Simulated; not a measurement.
# What BeMoS3 (built on the BaMoO3 structure) distorts into

Aim: this structure of BeMoS3 (built on the BaMoO3 structure) is to be tested for unstable modes, and one is followed downhill.

Method: DFT PBEsol, scalar-relativistic, plane waves, PAW.

The structure was built from a prototype and need not be the compound's stable phase.

## Step 1: The starting structure

Symmetry: Pm-3m, No. 221, cubic system. The conventional cell has a = 4.621 Å, b = 4.621 Å, c = 4.621 Å, α = 90.00°, β = 90.00°, γ = 90.00°. Nearest to Be lie 12 S at 3.27 Å. Nearest to Mo lie 6 S at 2.31 Å. Nearest to S lie 2 Mo at 2.31 Å. Farther neighbours, and contacts between anions beyond the nearest, are not listed.

## Step 2: Response at finite wavevector

Stability and thermal properties need the whole zone. Linear response on a 2×2×2 q mesh gives force constants as far as a supercell of that size would.

input.yaml reads:

```yaml
crystal:
  lattice:
    - [4.6206887221, 0.0, 0.0]
    - [0.0, 4.6206887221, 0.0]
    - [0.0, 0.0, 4.6206887221]
  atoms:
    - { symbol: Be, position: [0.5, 0.5, 0.5] }
    - { symbol: Mo, position: [0.0, 0.0, 0.0] }
    - { symbol: S, position: [0.0, 0.5, 0.0] }
    - { symbol: S, position: [0.0, 0.0, 0.5] }
    - { symbol: S, position: [0.5, 0.0, 0.0] }
kpoints:
  mp_grid: { grid: [6, 6, 6] }
hamiltonian:
  xc: pbesol
scf:
  occupations: { method: methfessel_paxton, width: 0.15 }
output:
  eigenvalues: true
phonons:
  method: dfpt
  qmesh: [2, 2, 2]
  temperatures: { t_max: 1000, t_step: 50 }
  qpath:
    path:
      - [[0.0, 0.0, 0.0], [0.0, 0.5, 0.0], [0.5, 0.5, 0.0], [0.0, 0.0, 0.0], [0.5, 0.5, 0.5], [0.0, 0.5, 0.0]]
      - [[0.5, 0.5, 0.5], [0.5, 0.5, 0.0]]
    npoints: 10
```

The run is started by

```console
$ dft run input.yaml --threads 8 --pin off --max-ram 14336MiB --backend cpu --events-out ev --progress --plain --runs-dir out
```

The log of the run:

```text
Engine: dft, x86_64-unknown-linux-gnu
Pseudopotentials: kind: paw
Pseudopotential: Be, paw, valence charge 2, recommended cutoff 420 eV (normal), Be.paw
Pseudopotential: Mo, paw, valence charge 14, recommended cutoff 420 eV (normal), Mo.paw
Pseudopotential: S, paw, valence charge 6, recommended cutoff 420 eV (normal), S.paw
Functional definition: PBEsol
  exchange = pbesol_x
  correlation = pbesol_c
Crystal: 5 atoms, lattice volume = 98.655 Å³
Basis set: ecut = 420 eV, 1935 PW (Γ), exchange–correlation on 64×64×64 points (8 copies of the dense FFT grid, shifted against one another)
Bands: 22, of which v1, the nominal top of the filled ones, is band 17 counted from 1 (16 counted from 0)
Symmetry: 48 space group operations
k-points: 20 of 216
Non-local potential: Be, projectors of the file, l = 0: 2, l = 1: 2, l = 2: 1
Non-local potential: Mo, projectors of the file, l = 0: 3, l = 1: 2, l = 2: 2, l = 3: 1
Non-local potential: S, projectors of the file, l = 0: 2, l = 1: 2, l = 2: 2
PAW form: soft (Blöchl's): semilocal exchange-correlation on the pseudo side does not see the compensation charge
PAW frozen core: Be, regenerated for the run's functional, and the local potential with it (the file was generated under x = pbe(κ = 0.804, μ = 0.219515), c = pbe(β = 0.066725))
PAW frozen core: Mo, regenerated for the run's functional, and the local potential with it (the file was generated under x = pbe(κ = 0.804, μ = 0.219515), c = pbe(β = 0.066725))
PAW frozen core: S, regenerated for the run's functional, and the local potential with it (the file was generated under x = pbe(κ = 0.804, μ = 0.219515), c = pbe(β = 0.066725))
PAW one-centre angular grid: Be, 110 points (default); XC on 64 Gauss nodes
PAW one-centre angular grid: Mo, 590 points (default); XC on 64 Gauss nodes
PAW one-centre angular grid: S, 110 points (default); XC on 64 Gauss nodes
Initial density: superposition of atomic densities (neutral atoms: chi_scale 0, normalization atom), corrected by the library's trained network
Initial wavefunctions: pseudopotential atomic-orbital guess
Functional: x = pbesol(κ = 0.804, μ = 0.123457), c = pbesol(β = 0.046)
SCF iter   1: F=—  HF=-7640.298257 eV  |F-HF|=—  |Δ(HF+E_count)|=         —  Δρ=4.25e-3  dr2=4.48e-2  ethr=1.77e-3  ⟨swp⟩=6.8  Hψ=4775  notcnv=0
automatic band count: the SCF goes on with 27 bands, as 22 were too few: they end inside the smearing window of the response
preconditioner: auto → Kerker (q_TF=auto, 2.284 Å⁻¹)  [metal: Δε(μ)=0.025 eV  Ē_g=9.166 eV  σ=0.150 eV  W_gap=0.14  n_scr=18 (ndim 8)  ℏωp=19.1 eV  f_vac=0.000  D(μ)=5.06/eV (n_scr^D=56)]
SCF iter   2: F=—  HF=-7640.293946 eV  |F-HF|=—  |Δ(HF+E_count)|=   4.31e-3  S|Δr|=    0.00e0  Δρ=2.79e-3  dr2=2.20e-2  ethr=1.32e-4  ⟨swp⟩=1.0  Hψ=700  notcnv=0
preconditioner: auto → Resta (q_TF=auto, 2.284 Å⁻¹)  ε∞=5.3  [insulator: Δε(μ)=0.163 eV  Ē_g=9.156 eV  σ=0.150 eV  W_gap=0.55  n_scr=18 (ndim 8)  ℏωp=19.1 eV  f_vac=0.000  D(μ)=5.13/eV (n_scr^D=56)  ε∞_Penn≈5.3]
SCF iter   3: F=—  HF=-7640.290170 eV  |F-HF|=—  |Δ(HF+E_count)|=   3.78e-3  S|Δr|=    0.00e0  Δρ=5.94e-4  dr2=4.37e-4  ethr=6.46e-5  ⟨swp⟩=1.4  Hψ=503  notcnv=0
SCF iter   4: F=—  HF=-7640.290096 eV  |F-HF|=—  |Δ(HF+E_count)|=   7.39e-5  S|Δr|=    0.00e0  Δρ=2.13e-4  dr2=7.40e-5  ethr=1.29e-6  ⟨swp⟩=2.4  Hψ=687  notcnv=0
SCF iter   5: F=—  HF=-7640.290083 eV  |F-HF|=—  |Δ(HF+E_count)|=   1.26e-5  S|Δr|=    0.00e0  Δρ=3.50e-5  dr2=1.81e-6  ethr=2.18e-7  ⟨swp⟩=1.6  Hψ=506  notcnv=0
SCF iter   6: F=—  HF=-7640.290082 eV  |F-HF|=—  |Δ(HF+E_count)|=   1.39e-6  S|Δr|=    0.00e0  Δρ=6.23e-6  dr2=2.64e-8  ethr=5.32e-9  ⟨swp⟩=2.6  Hψ=756  notcnv=0
SCF iter   7: F=—  HF=-7640.290082 eV  |F-HF|=—  |Δ(HF+E_count)|=   3.77e-9  S|Δr|=    0.00e0  Δρ=1.60e-6  dr2=4.12e-9  ethr=7.78e-11  ⟨swp⟩=2.5  Hψ=807  notcnv=0
SCF iter   8: F=—  HF=-7640.290082 eV  |F-HF|=—  |Δ(HF+E_count)|=  6.46e-11  S|Δr|=    0.00e0  Δρ=4.60e-7  dr2=2.95e-10  ethr=1.21e-11  ⟨swp⟩=1.2  Hψ=537  notcnv=0
SCF iter   9: F=-7640.290082 eV  HF=-7640.290082 eV  |F-HF|=3.64e-12  |Δ(HF+E_count)|=  4.55e-11  S|Δr|=    0.00e0  Δρ=3.94e-8  dr2=1.57e-12  ethr=1.00e-12  ⟨swp⟩=8.3  Hψ=2876  notcnv=0
SCF 1 converged in 9 iterations: F = -7640.290082 eV  dr2 = 1.57e-12
  greatest PAW one-centre occupation: 0.999 electrons in one spin orbital (limit 2), on the Mo atom at site 1 (counted from 0), in its partial waves of l = 0
Initial density: read from a saved state, or passed on in memory by an earlier SCF of this step, an earlier step, the calling program or the single point that the run made first
iter 1 solved again at ethr=2.18e-7 eV; its pass at ethr=3.10e-3 eV (dr2=7.41e-5 eV) is discarded
SCF iter   1: F=—  HF=-7640.290078 eV  |F-HF|=—  |Δ(HF+E_count)|=         —  Δρ=7.88e-7  dr2=8.85e-10  ethr=2.18e-7  ⟨swp⟩=3.0  Hψ=3317  notcnv=0
eigensolver tolerance schedule: the retry pair's looser diagonalisation over-reported the residual by 83698.06 of it (diagonalisation noise at an unbounded share of the residual, at the tolerance the schedule requests for it); recorded, not acted on — ethr = c·dr2/N_el stays at c = 1.0e-1
preconditioner: auto → Resta (q_TF=auto, 2.284 Å⁻¹)  ε∞=8.4  [insulator: Δε(μ)=0.137 eV  Ē_g=7.028 eV  σ=0.150 eV  W_gap=0.52  n_scr=18 (ndim 8)  ℏωp=19.1 eV  f_vac=0.000  D(μ)=5.22/eV (n_scr^D=56)  ε∞_Penn≈8.4]
SCF iter   2: F=—  HF=-7640.290082 eV  |F-HF|=—  |Δ(HF+E_count)|=   3.49e-6  S|Δr|=    0.00e0  Δρ=4.11e-7  dr2=2.83e-10  ethr=2.60e-12  ⟨swp⟩=3.5  Hψ=1138  notcnv=0
SCF iter   3: F=—  HF=-7640.290082 eV  |F-HF|=—  |Δ(HF+E_count)|=  2.00e-11  S|Δr|=    0.00e0  Δρ=2.64e-7  dr2=1.11e-10  ethr=1.00e-12  ⟨swp⟩=1.0  Hψ=440  notcnv=0
SCF iter   4: F=—  HF=-7640.290082 eV  |F-HF|=—  |Δ(HF+E_count)|=  6.37e-12  S|Δr|=    0.00e0  Δρ=1.00e-7  dr2=1.29e-11  ethr=1.00e-12  ⟨swp⟩=1.0  Hψ=440  notcnv=0
SCF iter   5: F=-7640.290082 eV  HF=-7640.290082 eV  |F-HF|=1.82e-12  |Δ(HF+E_count)|=  2.73e-12  S|Δr|=    0.00e0  Δρ=1.34e-8  dr2=3.13e-13  ethr=1.00e-12  ⟨swp⟩=2.7  Hψ=895  notcnv=0
SCF 2 converged in 5 iterations: F = -7640.290082 eV  dr2 = 3.13e-13
phonons: the bands overlap, so this run is a metal and interpolates without the dipole-dipole term. If the crystal is really an insulator or semiconductor, its LO-TO splitting is missing
NSCF: frozen V_eff on 20 k-points
NSCF: frozen V_eff on 64 k-points
DFPT response loops at q = (0, 0, 0) (fractional): preconditioner auto → Kerker (q_TF=auto, 2.284 Å⁻¹) (partly filled bands, converged f_vac=0.000); β = 1.00, the filter's whole step (`scf.mixing.beta` (0.50) is not read by the response loops under this deck's `scf.mixing.preconditioner`; to damp them name `kerker` or `kerker_dos`, under which they read `scf.mixing.beta`, and type it under 1.00, their step now; both keys bind the ground state too); Broyden in place of MSR1
NSCF: frozen V_eff on 128 k-points
DFPT response loops at q = (0, 0, -0.5) (fractional): mixed as the last ones told, above
NSCF: frozen V_eff on 128 k-points
DFPT response loops at q = (0, -0.5, -0.5) (fractional): mixed as the last ones told, above
NSCF: frozen V_eff on 128 k-points
DFPT response loops at q = (-0.5, -0.5, -0.5) (fractional): mixed as the last ones told, above
SCF converged after 9 iterations
Stability not checked: this state was not tested for a lower state beside it, because cold or Methfessel-Paxton smearing, or corrected tetrahedra, fill the levels in a way that the test cannot read (fill_not_monotonic; see scf.lower_state_search)
Free energy (F): -7640.290082 eV
Harris-Foulkes:  -7640.290082 eV  (|F-HF|=3.64e-12)
Internal energy: -7640.282163 eV  (E = F + TS)
E sigma→0 (E₀):  -7640.288102 eV
Entropy (-TS):   -0.007919 eV (-1.584 meV/atom)
Fermi energy:    7.026543 eV
--- Per-component energies (eV) ---
  E_band       = -237.076610
  E_kinetic    = 773.316236
  E_local      = -2304.886824  (includes V_loc(G=0)·N_el)
  E_nonlocal   = 235.273143
  E_hartree    = 862.695149
  E_xc         = -485.659378
  E_vxc        = -505.349863  (∫ρ·V_xc dr)
  E_paw        = -4953.038154  (= ΣΔE_a)
  E_vpaw       = -160.819622  (= ΣTr[D̂ρ^β])
  E_aug_tail   = 0.000037  (compensation charges beyond the density's cutoff)
  E_ewald      = -1768.387049
  E_core_change = 0.404679  (= ΣΔE_core)
  E_smearing   = -0.007919  (= −TS)
  E_closure    = 0.000000  (closes the sum)
  Σ components = -7640.290082   (vs F -7640.290082, Δ=0.00e0)
--- Band table (eV; the first three rows and the last of 20) ---
  k-point 0: bands = [... 13 lower, 5.6641, 5.6641, 5.6641, 5.9219, 6.3097, 6.3097, 6.3097, 7.7624, ... 6 higher]
  k-point 1: bands = [... 13 lower, 5.3612, 5.4928, 6.0810, 6.0810, 6.6207, 6.9124, 6.9124, 7.7810, ... 6 higher]
  k-point 2: bands = [... 13 lower, 5.1893, 5.3862, 6.1796, 6.1796, 7.6349, 7.8081, 7.9547, 7.9547, ... 6 higher]
  k-point 19: bands = [... 13 lower, 5.6735, 7.2819, 7.2819, 7.2819, 8.2449, 8.2449, 8.2449, 12.3616, ... 6 higher]
--- Phonons (Γ-DFPT): 4 representative perturbations + reference (Σ response iterations 12) ---
  ASR residual: 1.424e-4 → 0.000e0 eV/Å²; symmetrization residual: 1.864e-6 eV/Å²
  ASR residual per site (eV/Å²): 1.42e-4 4.36e-5 2.90e-5 2.90e-5 2.90e-5
  Γ frequencies (cm⁻¹): -282.68 -282.68 -282.68 -113.42 -113.42 -113.42 -42.19 -42.19 -42.19 0.00 0.00 0.00 385.14 385.14 385.14
--- Phonons (arbitrary-q DFPT): 4 irreducible q on the 2×2×2 mesh ---
  q = [0.0000, 0.0000, 0.0000] (star 1, of the zone-centre solve; hermiticity 2.57e-7, symmetrization 1.11e-13): -282.68 -282.68 -282.68 -113.42 -113.42 -113.42 -42.19 -42.19 -42.19 -0.00 -0.00 0.00 385.14 385.14 385.14
  q = [0.0000, 0.0000, -0.5000] (star 3, 9 solved perturbations in 504 linear systems a pass and spin channel, the states on 64 of 216 k-point pairs; hermiticity 3.95e-7, symmetrization 5.55e-8): -247.61 -247.61 -226.40 -152.97 -152.97 -117.84 -53.21 -53.21 63.03 104.84 121.45 121.45 366.72 366.72 453.43
  q = [0.0000, -0.5000, -0.5000] (star 3, 9 solved perturbations in 504 linear systems a pass and spin channel, the states on 64 of 216 k-point pairs; hermiticity 1.51e-7, symmetrization 2.62e-8): -291.07 -291.07 -242.47 -199.47 -81.63 66.05 66.05 70.29 70.29 154.40 154.40 193.65 341.36 345.14 489.53
  q = [-0.5000, -0.5000, -0.5000] (star 1, 4 solved perturbations in 184 linear systems a pass and spin channel, the states on 64 of 216 k-point pairs; hermiticity 2.86e-8, symmetrization 1.73e-8): -264.13 -264.13 -264.13 -201.97 -201.97 -201.97 86.88 86.88 86.88 207.16 207.16 207.16 309.74 309.74 522.22
  sum rule: each row above includes the acoustic sum rule's correction from the zone centre's row sums; it moved no ω² by more than (2.07 cm⁻¹)²
  mesh force constants: q→R imaginary residual 5.58e-18; ASR residual 1.424e-4 → 0.000e0 eV/Å²; symmetrization residual 2.132e-14 eV/Å²
  interpolated dispersion: 62 rows × 15 modes
  density of states and harmonic sums: on the 14×14×14 q-mesh, interpolated from the force constants of a 2×2×2 supercell (no non-analytic term)
  largest difference from the sums on the solved wave vectors: F 3.10e-2 eV, S 4.13e-5 and C_V 1.03e-5 eV/K
  zero-point energy: 0.108106 eV/cell   skipped modes (ω ≤ 0): 843, of them read as no rigid motion or as one in doubt: 840 (7.004e0 modes/cell left out, lowest -291.07 cm⁻¹)   left out of the sums: 4.67e-1 of the cell's modes: C_V's classical limit lies that fraction below 3 k_B per atom; for a crystal, a wire or a layer, F and S can be off by more, and a phonons.interpolated_qmesh denser along its periods is the remedy for the sampling
```

Run time: 35 s. Hardware: 8 threads of Intel Xeon Platinum 8559C (Emerald Rapids), shared host; peak memory 0.89 GiB.

Reading the cycles: dr2 is the Hartree energy of the density residual (eV), the measure of convergence; HF is the Harris–Foulkes estimate of the energy, which meets the free energy F at convergence.

Numbers from this step:

```
volume per atom                                         : 19.73 Å³
gap on the k-mesh                                       : 0 eV
sum-rule residual before enforcement                    : 1.42e-4 eV/Å²
lowest frequency on the path                            : -291.1 cm⁻¹
point group                                             : m-3m
highest frequency on path, mesh or solved points        : 522.2 cm⁻¹
highest optical mode at the zone centre (no LO-TO term) : 385.1 cm⁻¹
lowest optical zone-centre mode                         : -282.7 cm⁻¹
lowest mode on the q mesh (acoustic modes at Γ apart)   : -291.1 cm⁻¹
```

Frequencies (cm⁻¹) solved at each irreducible wavevector; negative means imaginary. Frequencies by wavevector, by row:

```
q in reciprocal lattice units  star  mode 1  mode 2  mode 3  mode 4  mode 13  mode 14  mode 15
                        0 0 0     1  -282.7  -282.7  -282.7  -113.4    385.1    385.1    385.1
                     0 0 -0.5     3  -247.6  -247.6  -226.4    -153    366.7    366.7    453.4
                  0 -0.5 -0.5     3  -291.1  -291.1  -242.5  -199.5    341.4    345.1    489.5
               -0.5 -0.5 -0.5     1  -264.1  -264.1  -264.1    -202    309.7    309.7    522.2
```

Interpolated from a 2×2×2 q mesh. The phonon branches at the labelled points (cm⁻¹):

```
    point  branch 1  branch 2  branch 3  branch 4  branch 12  branch 13  branch 14  branch 15
        Γ      -283      -283      -283      -113          0        385        385        385
  halfway      -267      -267      -256      -123         87        376        376        418
        X      -248      -248      -226      -153        121        367        367        453
  halfway      -273      -268      -245      -166        174        355        359        469
        M      -291      -291      -242      -200        194        341        345        490
  halfway      -277      -257      -252      -149        146        366        370        440
        Γ      -283      -283      -283      -113          0        385        385        385
  halfway      -268      -268      -254      -160        148        357        357        462
        R      -264      -264      -264      -202        207        310        310        522
  halfway      -271      -266      -260      -174        180        342        344        486
        X      -248      -248      -226      -153        121        367        367        453
jump to R      -264      -264      -264      -202        207        310        310        522
  halfway      -278      -278      -254      -201        201        327        328        505
        M      -291      -291      -242      -200        194        341        345        490
```

Symmetry leaves 4 wavevectors to solve. The lowest mode among them, the acoustic zeros apart, lies at q = (0, -0.5, -0.5) and is imaginary, 291.1i cm⁻¹, so the energy falls along it.

## Step 3: The mode frozen in, largest atomic shift 0 Å

The mode followed lies at Γ with frequency 282.7i cm⁻¹ and is 3-fold degenerate, one of the unstable modes though not the softest. At small amplitude the pattern taken leaves space group no. 38 by a symmetry search on the positions. The undistorted cell that holds it gives the zero of energy on the same k mesh.

input.yaml, the sections that differ from step 2:

```yaml
output:
  forces: true
  stress: true
  eigenvalues: true
# crystal, kpoints, hamiltonian, scf: as in step 2
# phonons: removed
```

The log of the run:

```text
[...]
Crystal: 5 atoms, lattice volume = 98.655 Å³
Basis set: ecut = 420 eV, 1935 PW (Γ), exchange–correlation on 64×64×64 points (8 copies of the dense FFT grid, shifted against one another)
Bands: 22, of which v1, the nominal top of the filled ones, is band 17 counted from 1 (16 counted from 0)
Symmetry: 48 space group operations
[...]
k-points: 20 of 216
[...]
k-point 0: bands = [... 13 lower, 5.6642, 5.6642, 5.6642, 5.9219, 6.3097, 6.3097, 6.3097, 7.7625, ... 1 higher]
  k-point 1: bands = [... 13 lower, 5.3612, 5.4929, 6.0810, 6.0810, 6.6207, 6.9125, 6.9125, 7.7811, ... 1 higher]
  k-point 2: bands = [... 13 lower, 5.1893, 5.3862, 6.1796, 6.1796, 7.6349, 7.8082, 7.9547, 7.9547, ... 1 higher]
  k-point 19: bands = [... 13 lower, 5.6735, 7.2819, 7.2819, 7.2819, 8.2449, 8.2449, 8.2449, 12.3616, ... 1 higher]
[key lines of the parts left out:]
SCF converged after 6 iterations
Free energy (F): -7640.290082 eV
Fermi energy:    7.026590 eV
P = ⅓ Tr σ = 0.0067 GPa (0.067 kbar)
```

Run time: 0.42 s. Hardware: 8 threads; peak memory 0.49 GiB.

Numbers from this step:

| Quantity | Value |
| --- | --- |
| pressure | 0.006653 GPa |
| energy from the undistorted cell | 0 meV/atom |

The run ends at a pressure of 0.01 GPa.

## Step 4: The mode frozen in, largest atomic shift 0.6 Å

The atoms are moved along the unstable eigenvector, the largest shift by 0.6 Å, with the cell fixed.

input.yaml, the sections that differ from step 3:

```yaml
crystal:
  lattice:
    - [4.6206887221, 0.0, 0.0]
    - [0.0, 4.6206887221, 0.0]
    - [0.0, 0.0, 4.6206887221]
  atoms:
    - { symbol: Be, position: [0.5, 0.5918183618, 0.5918183618] }
    - { symbol: Mo, position: [0.0, 0.0035214216, 0.0035214216] }
    - { symbol: S, position: [0.0, 0.495711757, -0.0160306178] }
    - { symbol: S, position: [0.0, -0.0160306178, 0.495711757] }
    - { symbol: S, position: [0.5, -0.0160306178, -0.0160306178] }
# kpoints, hamiltonian, scf, output: as in step 3
```

The log of the run:

```text
[...]
Crystal: 5 atoms, lattice volume = 98.655 Å³
Basis set: ecut = 420 eV, 1935 PW (Γ), exchange–correlation on 64×64×64 points (8 copies of the dense FFT grid, shifted against one another)
Bands: 22, of which v1, the nominal top of the filled ones, is band 17 counted from 1 (16 counted from 0)
Symmetry: 4 space group operations
[...]
k-points: 52 of 216 (time reversal used)
[...]
k-point 0: bands = [... 13 lower, 5.3540, 5.5978, 5.7110, 6.0177, 6.2698, 6.4066, 6.7584, 7.9444, ... 1 higher]
  k-point 1: bands = [... 13 lower, 5.3023, 5.3201, 5.9326, 6.1295, 6.7277, 6.9507, 7.1662, 7.9636, ... 1 higher]
  k-point 2: bands = [... 13 lower, 4.9807, 5.3453, 5.9885, 6.2283, 7.7614, 7.9399, 7.9702, 8.1227, ... 1 higher]
  k-point 51: bands = [... 13 lower, 5.9780, 7.0229, 7.2468, 7.2569, 8.2332, 8.2862, 8.3808, 12.0471, ... 1 higher]
[key lines of the parts left out:]
SCF converged after 7 iterations
Free energy (F): -7640.894192 eV
Fermi energy:    7.064884 eV
P = ⅓ Tr σ = 0.1807 GPa (1.807 kbar)
```

Wall time 1.1 s (8 threads); peak memory 0.5 GiB.

This step gave:

| Property | Result |
| --- | --- |
| pressure | 0.1807 GPa |
| energy from the undistorted cell | -121.1 meV/atom |

The energy, extrapolated to zero smearing, is -121.09 meV/atom against the undistorted cell.

The run ends at a pressure of 0.18 GPa, with forces up to 1.6 eV/Å.

## Step 5: Energy along the mode, all amplitudes (two of the runs are shown above)

An imaginary frequency means negative curvature, so the energy should fall and then rise again as anharmonic terms take over.

Numbers from this step:

```
depth at the lowest point sampled  : 121.1 meV/atom
largest atomic shift at that point : 0.6 Å
```

Table of energy from the parent by largest atomic shift:

```csv
largest atomic shift (Å),energy from the parent (meV/atom)
0.000,0
0.040,-0.526
0.080,-2.11
0.140,-6.46
0.220,-16.0
0.320,-34.1
0.450,-68.0
0.600,-121
```

Displacement at unit largest shift by atom:

```csv
atom,x (Å),y (Å),z (Å),size
Be1,0.000,0.707,0.707,1.000
Mo2,0.000,0.027,0.027,0.038
S3,0.000,-0.033,-0.123,0.127
S4,0.000,-0.123,-0.033,0.127
S5,0.000,-0.123,-0.123,0.174
```

The energy still falls at the last step, so the rise lies beyond the steps tried.

(Continued in part 2 of 3.)

[Long decimals in the printed logs are rounded to 6 places.]

[Logs are printed without paths, hosts, clocks, repeated set-up lines and the standing remarks that a program may print on its own settings, such as how far it seeks lower states.]

[Hosts, paths, dates, database ids (printed as entryN), source tags and the programs' standing remarks are cut or masked in the printed files.]

[Where the starting crystal was built by hand or by swapping elements, it need not be the compound's stable phase.]
